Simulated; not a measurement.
**Simulated STM of V(100)-p(2x2)-Ce, top site**

What would an STM show on V(100)-p(2x2)-Ce, top site at several biases?

Program: an electronic-structure code. Level of theory: plane-wave DFT, PBE, built-in PAW, in the first sound run; inputs show where later runs differ. Results are calculated unless marked as measured.

### Step 1. The structure

The cell holds 21 atoms: 20 V and 1 Ce. Its edges and angles: a = 6.040 Å, b = 6.040 Å, c = 26.681 Å, α = 90.0°, β = 90.0°, γ = 90.0°. Vacuum lies along c.

### Step 2. Relaxing the slab

The structure is relaxed first, because levels and dipoles at a surface follow the positions of the outer atoms.

input.yaml reads:

```yaml
crystal:
  lattice:
    - [6.04, 0.0, 0.0]
    - [0.0, 6.04, 0.0]
    - [0.0, 0.0, 26.6806999327]
  atoms:
    - { symbol: V, position: [0.0, 0.0, 0.3185823468] }
    - { symbol: V, position: [0.0, 0.5, 0.3185823468] }
    - { symbol: V, position: [0.5, 0.0, 0.3185823468] }
    - { symbol: V, position: [0.5, 0.5, 0.3185823468] }
    - { symbol: V, position: [0.25, 0.25, 0.3751775638] }
    - { symbol: V, position: [0.25, 0.75, 0.3751775638] }
    - { symbol: V, position: [0.75, 0.25, 0.3751775638] }
    - { symbol: V, position: [0.75, 0.75, 0.3751775638] }
    - { symbol: V, position: [0.0, 0.0, 0.4317727807] }
    - { symbol: V, position: [0.0, 0.5, 0.4317727807] }
    - { symbol: V, position: [0.5, 0.0, 0.4317727807] }
    - { symbol: V, position: [0.5, 0.5, 0.4317727807] }
    - { symbol: V, position: [0.25, 0.25, 0.4883679976] }
    - { symbol: V, position: [0.25, 0.75, 0.4883679976] }
    - { symbol: V, position: [0.75, 0.25, 0.4883679976] }
    - { symbol: V, position: [0.75, 0.75, 0.4883679976] }
    - { symbol: V, position: [0.0, 0.0, 0.5449632145] }
    - { symbol: V, position: [0.0, 0.5, 0.5449632145] }
    - { symbol: V, position: [0.5, 0.0, 0.5449632145] }
    - { symbol: V, position: [0.5, 0.5, 0.5449632145] }
    - { symbol: Ce, position: [0.0, 0.0, 0.6814176532] }
kpoints:
  mp_grid: { grid: [5, 5, 1] }
hamiltonian:
  xc: pbe
scf:
  occupations: { method: fermi_dirac, width: 0.1 }
  convergence: { dr2_threshold: 1.0e-08 }
efield:
  axis: 3
  dipole_correction: true
  ramp_position: 0.97
  ramp_width: 0.06
relax:
  f_tol: 0.015
  max_steps: 90
  constraints: [{ sites: [0, 1, 2, 3, 4, 5, 6, 7] }]
output:
  write_potential: true
  write_density: true
  volumetric_format: npy
```

Started as:

```bash
> dft run input.yaml --threads 4 --pin off --max-ram 12288MiB --backend cpu --events-out ev --progress --plain --runs-dir out
```

Numbers of over 12 decimals in the logs are rounded to 6 here.

The log of the run:

```text
Engine: dft, aarch64-unknown-linux-gnu
Pseudopotentials: kind: paw
Pseudopotential: V, paw, valence charge 13, recommended cutoff 420 eV (normal), V.paw
Pseudopotential: Ce, paw, valence charge 12, recommended cutoff 420 eV (normal), Ce.paw
Functional definition: PBE
  parameter kappa = 0.804
  parameter beta = 0.066725
  exchange = pbe_x(kappa = kappa, mu = beta*pi^2/3)
  correlation = pbe_c(beta = beta)
Crystal: 21 atoms, lattice volume = 973.355 Å³
Basis set: ecut = 420 eV, 19005 PW (Γ), exchange–correlation on 90×90×360 points (8 copies of the dense FFT grid, shifted against one another)
Bands: 164, of which v1, the nominal top of the filled ones, is band 136 counted from 1 (135 counted from 0)
Symmetry: 8 space group operations
Space group: P4mm (ITA 99), of the structure as read, at distance tolerance 9.9e-5 Å
k-points: 6 of 25
Non-local potential: V, projectors of the file, l = 0: 3, l = 1: 2, l = 2: 3, l = 3: 1
Non-local potential: Ce, projectors of the file, l = 0: 3, l = 1: 2, l = 2: 2, l = 3: 3
PAW form: soft (Blöchl's): semilocal exchange-correlation on the pseudo side does not see the compensation charge
PAW one-centre angular grid: V, 590 points (default); XC on 64 Gauss nodes
PAW one-centre angular grid: Ce, 590 points (default); XC on 64 Gauss nodes
Initial density: superposition of atomic densities (neutral atoms: chi_scale 0, normalization atom), corrected by the library's trained network
Initial wavefunctions: pseudopotential atomic-orbital guess
Functional: x = pbe(κ = 0.804, μ = 0.219515), c = pbe(β = 0.066725)
SCF iter   1: F=—  HF=-64812.392968 eV  |F-HF|=—  |Δ(HF+E_count)|=         —  Δρ=1.75e-1  dr2=1.26e3  ethr=1.77e-3  p=0.450 e·Å  D=8.37e-2 V/Å  ΔV_dip=-2.23 eV  dr2_dipole=4.75e2  V_vac-E_F(+/−)=1.96/4.20 eV  ⟨swp⟩=10.8  Hψ=4501  notcnv=0
efield: sawtooth ramp at fractional position 0.9700 (set: `efield.ramp_position`, or a place that a band, a saddle search or an elastic batch's reference lends), width 0.0600; the density the first Hamiltonian is built on has a dipole p = 0.450 e·Å; the dipole correction subtracts the counter field D = 8.37e-2 V/Å, which shifts the + side's vacuum level by -2.23 eV against the − side's; the planar-averaged density in the ramp window peaks in size at 4.2e-5 e/Å³
preconditioner: auto → LDOS  [metal: Δε(μ)=0.011 eV  Ē_g=1.865 eV  σ=0.100 eV  W_gap=0.03  n_scr=166 (ndim 8)  ℏωp=12.1 eV  f_vac=0.565  D(μ)=70.61/eV (n_scr^D=778)  β→1.0]
SCF iter   2: F=—  HF=-64810.608611 eV  |F-HF|=—  |Δ(HF+E_count)|=    1.78e0  Δρ=5.83e-2  dr2=9.42e1  ethr=1.77e-3  p=0.291 e·Å  D=5.40e-2 V/Å  ΔV_dip=-1.44 eV  dr2_dipole=2.19e1  V_vac-E_F(+/−)=2.38/3.82 eV  ⟨swp⟩=4.3  Hψ=1739  notcnv=0
SCF iter   3: F=—  HF=-64810.265438 eV  |F-HF|=—  |Δ(HF+E_count)|=   3.43e-1  Δρ=1.11e-1  dr2=3.06e2  ethr=1.77e-3  p=0.297 e·Å  D=5.52e-2 V/Å  ΔV_dip=-1.47 eV  dr2_dipole=7.77e1  V_vac-E_F(+/−)=2.41/3.88 eV  ⟨swp⟩=3.0  Hψ=1510  notcnv=0  recentre
SCF iter   4: F=—  HF=-64810.098354 eV  |F-HF|=—  |Δ(HF+E_count)|=   1.67e-1  Δρ=5.42e-2  dr2=7.12e1  ethr=1.77e-3  p=0.276 e·Å  D=5.14e-2 V/Å  ΔV_dip=-1.37 eV  dr2_dipole=1.57e1  V_vac-E_F(+/−)=2.42/3.79 eV  ⟨swp⟩=2.2  Hψ=1585  notcnv=0
SCF iter   5: F=—  HF=-64809.499630 eV  |F-HF|=—  |Δ(HF+E_count)|=   5.99e-1  Δρ=1.09e-2  dr2=1.01e1  ethr=1.77e-3  p=0.226 e·Å  D=4.19e-2 V/Å  ΔV_dip=-1.12 eV  dr2_dipole=3.43e0  V_vac-E_F(+/−)=2.62/3.74 eV  ⟨swp⟩=2.5  Hψ=1725  notcnv=0
SCF iter   6: F=—  HF=-64809.387589 eV  |F-HF|=—  |Δ(HF+E_count)|=   1.12e-1  Δρ=7.96e-3  dr2=1.69e0  ethr=1.77e-3  p=0.205 e·Å  D=3.81e-2 V/Å  ΔV_dip=-1.02 eV  dr2_dipole=1.91e-3  V_vac-E_F(+/−)=2.71/3.73 eV  ⟨swp⟩=1.8  Hψ=1017  notcnv=0
SCF iter   7: F=—  HF=-64809.727117 eV  |F-HF|=—  |Δ(HF+E_count)|=   3.40e-1  Δρ=3.42e-2  dr2=1.70e1  ethr=6.21e-4  p=0.219 e·Å  D=4.07e-2 V/Å  ΔV_dip=-1.09 eV  dr2_dipole=2.21e0  V_vac-E_F(+/−)=2.75/3.83 eV  ⟨swp⟩=2.2  Hψ=1552  notcnv=0  recentre
SCF iter   8: F=—  HF=-64809.519821 eV  |F-HF|=—  |Δ(HF+E_count)|=   2.07e-1  Δρ=6.46e-3  dr2=5.60e-1  ethr=6.21e-4  p=0.214 e·Å  D=3.97e-2 V/Å  ΔV_dip=-1.06 eV  dr2_dipole=2.00e-1  V_vac-E_F(+/−)=2.75/3.81 eV  ⟨swp⟩=1.7  Hψ=988  notcnv=0
SCF iter   9: F=—  HF=-64809.493145 eV  |F-HF|=—  |Δ(HF+E_count)|=   2.67e-2  Δρ=1.46e-3  dr2=1.56e-1  ethr=2.06e-4  p=0.223 e·Å  D=4.15e-2 V/Å  ΔV_dip=-1.11 eV  dr2_dipole=8.18e-2  V_vac-E_F(+/−)=2.71/3.82 eV  ⟨swp⟩=1.5  Hψ=1123  notcnv=0
SCF iter  10: F=—  HF=-64809.499894 eV  |F-HF|=—  |Δ(HF+E_count)|=   6.75e-3  Δρ=2.65e-3  dr2=1.38e-1  ethr=5.75e-5  p=0.232 e·Å  D=4.31e-2 V/Å  ΔV_dip=-1.15 eV  dr2_dipole=2.79e-2  V_vac-E_F(+/−)=2.68/3.83 eV  ⟨swp⟩=1.8  Hψ=1101  notcnv=0
SCF iter  11: F=—  HF=-64809.500308 eV  |F-HF|=—  |Δ(HF+E_count)|=   4.14e-4  Δρ=2.04e-3  dr2=8.14e-2  ethr=5.07e-5  p=0.236 e·Å  D=4.39e-2 V/Å  ΔV_dip=-1.17 eV  dr2_dipole=1.56e-2  V_vac-E_F(+/−)=2.67/3.84 eV  ⟨swp⟩=1.3  Hψ=1022  notcnv=0
SCF iter  12: F=—  HF=-64809.499864 eV  |F-HF|=—  |Δ(HF+E_count)|=   4.43e-4  Δρ=6.05e-4  dr2=6.12e-3  ethr=2.99e-5  p=0.238 e·Å  D=4.42e-2 V/Å  ΔV_dip=-1.18 eV  dr2_dipole=8.81e-4  V_vac-E_F(+/−)=2.66/3.84 eV  ⟨swp⟩=1.5  Hψ=1106  notcnv=0
SCF iter  13: F=—  HF=-64809.499822 eV  |F-HF|=—  |Δ(HF+E_count)|=   4.27e-5  Δρ=2.28e-4  dr2=7.33e-4  ethr=2.25e-6  p=0.239 e·Å  D=4.44e-2 V/Å  ΔV_dip=-1.18 eV  dr2_dipole=1.89e-4  V_vac-E_F(+/−)=2.66/3.84 eV  ⟨swp⟩=1.8  Hψ=1110  notcnv=0
SCF iter  14: F=—  HF=-64809.499741 eV  |F-HF|=—  |Δ(HF+E_count)|=   8.08e-5  Δρ=4.33e-5  dr2=2.37e-5  ethr=2.69e-7  p=0.239 e·Å  D=4.44e-2 V/Å  ΔV_dip=-1.18 eV  dr2_dipole=1.50e-8  V_vac-E_F(+/−)=2.66/3.84 eV  ⟨swp⟩=2.5  Hψ=1336  notcnv=0
SCF iter  15: F=—  HF=-64809.499741 eV  |F-HF|=—  |Δ(HF+E_count)|=   4.38e-7  Δρ=1.83e-5  dr2=1.22e-5  ethr=8.73e-9  p=0.239 e·Å  D=4.44e-2 V/Å  ΔV_dip=-1.18 eV  dr2_dipole=3.08e-6  V_vac-E_F(+/−)=2.66/3.84 eV  ⟨swp⟩=3.5  Hψ=1539  notcnv=0
SCF iter  16: F=—  HF=-64809.499462 eV  |F-HF|=—  |Δ(HF+E_count)|=   2.79e-4  Δρ=4.55e-5  dr2=4.56e-5  ethr=4.50e-9  p=0.239 e·Å  D=4.44e-2 V/Å  ΔV_dip=-1.18 eV  dr2_dipole=1.14e-5  V_vac-E_F(+/−)=2.66/3.84 eV  ⟨swp⟩=2.0  Hψ=1350  notcnv=0  recentre
SCF iter  17: F=—  HF=-64809.499462 eV  |F-HF|=—  |Δ(HF+E_count)|=   7.02e-7  Δρ=9.62e-6  dr2=1.10e-6  ethr=4.50e-9  p=0.239 e·Å  D=4.44e-2 V/Å  ΔV_dip=-1.18 eV  dr2_dipole=3.84e-8  V_vac-E_F(+/−)=2.66/3.84 eV  ⟨swp⟩=2.0  Hψ=1215  notcnv=0
[...]
preconditioner: auto → LDOS  [metal: Δε(μ)=0.017 eV  Ē_g=3.138 eV  σ=0.100 eV  W_gap=0.04  n_scr=166 (ndim 8)  ℏωp=12.5 eV  f_vac=0.600  D(μ)=33.72/eV (n_scr^D=264)  β→1.0]
SCF iter   2: F=—  HF=-64812.151888 eV  |F-HF|=—  |Δ(HF+E_count)|=   1.03e-3  Δρ=3.42e-4  dr2=2.58e-3  ethr=1.52e-5  p=0.225 e·Å  D=4.19e-2 V/Å  ΔV_dip=-1.12 eV  dr2_dipole=6.81e-6  V_vac-E_F(+/−)=2.72/3.83 eV  ⟨swp⟩=1.3  Hψ=1137  notcnv=0
SCF iter   3: F=—  HF=-64812.151972 eV  |F-HF|=—  |Δ(HF+E_count)|=   8.36e-5  Δρ=1.79e-4  dr2=5.25e-4  ethr=9.49e-7  p=0.225 e·Å  D=4.18e-2 V/Å  ΔV_dip=-1.12 eV  dr2_dipole=9.64e-5  V_vac-E_F(+/−)=2.72/3.83 eV  ⟨swp⟩=2.0  Hψ=1318  notcnv=0
SCF iter   4: F=—  HF=-64812.151973 eV  |F-HF|=—  |Δ(HF+E_count)|=   1.06e-6  Δρ=8.39e-5  dr2=7.29e-5  ethr=1.93e-7  p=0.225 e·Å  D=4.19e-2 V/Å  ΔV_dip=-1.12 eV  dr2_dipole=1.87e-6  V_vac-E_F(+/−)=2.72/3.83 eV  ⟨swp⟩=2.0  Hψ=1348  notcnv=0
SCF iter   5: F=—  HF=-64812.151530 eV  |F-HF|=—  |Δ(HF+E_count)|=   4.43e-4  Δρ=1.67e-5  dr2=6.44e-6  ethr=2.68e-8  p=0.225 e·Å  D=4.19e-2 V/Å  ΔV_dip=-1.12 eV  dr2_dipole=6.98e-7  V_vac-E_F(+/−)=2.72/3.83 eV  ⟨swp⟩=3.0  Hψ=1869  notcnv=0
SCF iter   6: F=—  HF=-64812.151352 eV  |F-HF|=—  |Δ(HF+E_count)|=   1.78e-4  Δρ=4.98e-6  dr2=4.40e-7  ethr=2.37e-9  p=0.225 e·Å  D=4.19e-2 V/Å  ΔV_dip=-1.12 eV  dr2_dipole=1.26e-7  V_vac-E_F(+/−)=2.72/3.83 eV  ⟨swp⟩=2.2  Hψ=1381  notcnv=0
SCF iter   7: F=—  HF=-64812.151353 eV  |F-HF|=—  |Δ(HF+E_count)|=   6.86e-7  Δρ=2.46e-6  dr2=1.10e-7  ethr=1.62e-10  p=0.225 e·Å  D=4.19e-2 V/Å  ΔV_dip=-1.12 eV  dr2_dipole=1.42e-8  V_vac-E_F(+/−)=2.72/3.83 eV  ⟨swp⟩=2.8  Hψ=1524  notcnv=0
SCF iter   8: F=—  HF=-64812.151353 eV  |F-HF|=—  |Δ(HF+E_count)|=   1.04e-7  Δρ=1.58e-6  dr2=5.40e-8  ethr=4.05e-11  p=0.225 e·Å  D=4.19e-2 V/Å  ΔV_dip=-1.12 eV  dr2_dipole=8.33e-9  V_vac-E_F(+/−)=2.72/3.83 eV  ⟨swp⟩=2.0  Hψ=1396  notcnv=0
SCF iter   9: F=-64812.151353 eV  HF=-64812.151353 eV  |F-HF|=7.51e-9  |Δ(HF+E_count)|=   2.43e-8  Δρ=5.38e-7  dr2=7.99e-9  ethr=3.68e-12  p=0.225 e·Å  D=4.19e-2 V/Å  ΔV_dip=-1.12 eV  dr2_dipole=1.24e-9  V_vac-E_F(+/−)=2.72/3.83 eV  ⟨swp⟩=8.5  Hψ=7207  notcnv=0
SCF 14 converged in 9 iterations: F = -64812.151353 eV  dr2 = 7.99e-9
relax step  14: F+E_penalty+E_count = -64812.15135328 eV  Δ(F+E_penalty+E_count) = -2.224e-4 eV  max|allowed force component| = 6.465e-3 eV/Å  Δτ_max = 0.0033 Å  (9 SCF iters, accepted)
NSCF: frozen V_eff on 6 k-points
the band table was solved once a step of the walk had ended and its energy, with any forces and stress, was formed, with the checks that follow a solve (4070 applications of the Hamiltonian). They found nothing against the state; the energy, forces and stress were not computed again (output.eigenvalues in the input reference)
WARN: The output density's exchange-correlation potential varies sharply where the density is thin. Do not read a vacuum level from v_tot or v_xc, or from such a field of the output density. On a cell that repeats whose density bears no net charge and no dipole along the vacuum's axis use v_es (v_loc + v_h of the components); under efield.dipole_correction with no amplitude use v_es + v_field, which holds any externa [...]
SCF converged after 9 iterations
Free energy (F): -64812.151353 eV
Harris-Foulkes:  -64812.151353 eV  (|F-HF|=7.51e-9)
Internal energy: -64810.995046 eV  (E = F + TS)
E sigma→0 (E₀):  -64811.573200 eV
Entropy (-TS):   -1.156307 eV (-55.062 meV/atom)
Fermi energy:    2.961230 eV
Dipole field:    D = 0.041886 V/Å  (p = 0.225311 e·Å, saw-weighted, corrected)
Work function:   Φ+ = 2.7156 eV   Φ− = 3.8331 eV
Levels:          The Fermi level and band energies are counted from a zero that moves with the ramp; work functions are not
--- Per-component energies (eV) ---
  E_band       = -6608.754284
  E_kinetic    = 7063.944688
  E_local      = -426311.563258  (includes V_loc(G=0)·N_el)
  E_nonlocal   = -923.237617
  E_hartree    = 210501.029652
  E_xc         = -2809.452504
  E_vxc        = -3524.750053  (∫ρ·V_xc dr)
  E_paw        = -27744.614921  (= ΣΔE_a)
  E_vpaw       = -3934.268019  (= ΣTr[D̂ρ^β])
  E_aug_tail   = 0.005342  (compensation charges beyond the density's cutoff)
  E_efield     = 0.004719  (sawtooth field / dipole correction)
  E_vefield    = 19.025880  (∫n·V_field dr)
  E_ewald      = 175412.888853
  E_smearing   = -1.156307  (= −TS)
  E_closure    = -0.000000  (closes the sum)
  Σ components = -64812.151353   (vs F -64812.151353, Δ=0.00e0)
--- Forces (eV/Å), atoms counted from 1 ---
  atom   1  V      0.00000000     0.00000000     1.17539885
  atom   2  V      0.00000000     0.00000000     1.19283972
  atom   3  V      0.00000000    -0.00000000     1.19283972
  atom   4  V      0.00000000     0.00000000     1.20672647
  atom   5  V     -0.04336886    -0.04336886    -1.19150797
  atom   6  V     -0.04336886     0.04336886    -1.19150797
  atom   7  V      0.04336886    -0.04336886    -1.19150797
  atom   8  V      0.04336886     0.04336886    -1.19150797
  atom   9  V     -0.00000000     0.00000000    -0.00144441
  atom  10  V     -0.00000000     0.00000000    -0.00370050
  atom  11  V      0.00000000    -0.00000000    -0.00370050
  atom  12  V     -0.00000000    -0.00000000    -0.00052662
  atom  13  V     -0.00063877    -0.00063877     0.00392359
  atom  14  V     -0.00063877     0.00063877     0.00392359
  atom  15  V      0.00063877    -0.00063877     0.00392359
  atom  16  V      0.00063877     0.00063877     0.00392359
  atom  17  V     -0.00000000     0.00000000    -0.00437898
  atom  18  V     -0.00000000     0.00000000     0.00082721
  atom  19  V      0.00000000    -0.00000000     0.00082721
  atom  20  V     -0.00000000     0.00000000    -0.00646504
  atom  21  Ce     0.00000000    -0.00000000     0.00118478
  max |Σ_I F_I| component: 9.04e-5 eV/Å
--- Band table (eV; the first three rows and the last of 6) ---
  k-point 0: bands = [... 132 lower, 2.9636, 3.1203, 3.1203, 3.2073, 3.2254, 3.2254, 3.2819, 3.2819, ... 24 higher]
  k-point 1: bands = [... 132 lower, 2.8923, 2.9448, 3.0230, 3.0495, 3.1624, 3.2391, 3.2678, 3.2741, ... 24 higher]
  k-point 2: bands = [... 132 lower, 2.7989, 2.8036, 2.8924, 2.9050, 3.0102, 3.0580, 3.1211, 3.1222, ... 24 higher]
  k-point 5: bands = [... 132 lower, 2.4838, 2.5021, 2.5201, 2.6555, 2.6570, 2.9114, 2.9918, 3.2000, ... 24 higher]
--- Relaxed structure (14 steps of the walk, 14 accepted, 0 SCFs on fresh bases) ---
  F+E_penalty+E_count = -64812.15135328 eV   max|allowed force component| = 6.465e-3 eV/Å
  atoms:
    - { symbol: V, position: [0.0, 0.0, 0.3185823468] }
    - { symbol: V, position: [0.0, 0.500000, 0.3185823468] }
    - { symbol: V, position: [0.500000, 0.0, 0.3185823468] }
    - { symbol: V, position: [0.500000, 0.500000, 0.3185823468] }
    - { symbol: V, position: [0.250000, 0.250000, 0.3751775638] }
    - { symbol: V, position: [0.250000, 0.75, 0.3751775638] }
    - { symbol: V, position: [0.75, 0.250000, 0.3751775638] }
    - { symbol: V, position: [0.75, 0.75, 0.3751775638] }
    - { symbol: V, position: [-2.4851909227877716e-18, 0, 0.428877] }
    - { symbol: V, position: [-1.1504049172608583e-18, 0.500000, 0.430432] }
    - { symbol: V, position: [0.500000, 0, 0.430432] }
    - { symbol: V, position: [0.500000, 0.500000, 0.430783] }
    - { symbol: V, position: [0.255550, 0.255550, 0.486860] }
    - { symbol: V, position: [0.255550, 0.744450, 0.486860] }
    - { symbol: V, position: [0.744450, 0.255550, 0.486860] }
    - { symbol: V, position: [0.744450, 0.744450, 0.486860] }
    - { symbol: V, position: [-1.0752193313361651e-17, 0, 0.532435] }
    - { symbol: V, position: [-6.7078363462180944e-18, 0.500000, 0.537147] }
    - { symbol: V, position: [0.500000, 0, 0.537147] }
    - { symbol: V, position: [0.500000, 0.500000, 0.537429] }
    - { symbol: Ce, position: [-5.909160483260162e-17, 0, 0.612566] }
```

Run time: 13 min. Hardware: 4 threads of Arm Neoverse V2, shared host; peak memory 3.3 GiB.

This run has no spin polarisation, although Ce and V can carry a moment.

Relaxation path:

| step | energy less that of the first step (eV) | largest force component (eV/Å) |
| --- | --- | --- |
| 1 | 0.0000 | 1.3036 |
| 2 | -0.4926 | 1.3392 |
| 3 | -0.8077 | 1.3935 |
| 4 | -1.0908 | 1.4215 |
| 5 | -1.3706 | 1.4142 |
| 6 | -1.6499 | 1.4331 |
| 7 | -1.9477 | 1.5957 |
| 8 | -2.2961 | 1.6495 |
| 9 | -2.4726 | 1.4837 |
| 10 | -2.6009 | 0.5898 |
| 11 | -2.6388 | 0.1679 |
| 12 | -2.6474 | 0.2361 |
| 13 | -2.6517 | 0.0259 |
| 14 | -2.6519 | 0.0065 |

The run keeps the 8 symmetry operations that it works with, so distortions that break them were not tested.

The atoms that moved most (Å):

| atom | dx | dy | dz | length |
| --- | --- | --- | --- | --- |
| Ce21 | 0.000 | 0.000 | -1.837 | 1.837 |
| V17 | 0.000 | 0.000 | -0.334 | 0.334 |
| V18 | 0.000 | 0.000 | -0.209 | 0.209 |
| V19 | 0.000 | 0.000 | -0.209 | 0.209 |
| V20 | 0.000 | 0.000 | -0.201 | 0.201 |
| V9 | 0.000 | 0.000 | -0.077 | 0.077 |
| V16 | -0.034 | -0.034 | -0.040 | 0.062 |
| V15 | -0.034 | 0.034 | -0.040 | 0.062 |

This step gave:

- energy at zero smearing: -64811.5732 eV
- work function, upper face: 2.716 eV
- work function, lower face: 3.833 eV
- dipole along the normal: 0.2253 e·Å
- step between the vacuum levels: -1.118 eV

The relaxation took 14 steps and lowered the energy by 2.7 eV; the largest force on the free atoms ends at 0.0065 eV/Å.

The work function of the upper face is 2.72 eV.

[end of part 1 of 3]

[Logs are printed without paths, hosts, clocks, repeated set-up lines and the standing remarks that a program may print on its own settings, such as how far it seeks lower states.]

[Hosts, paths, dates, database ids (printed as entryN), source tags and the programs' standing remarks are cut or masked in the printed files.]
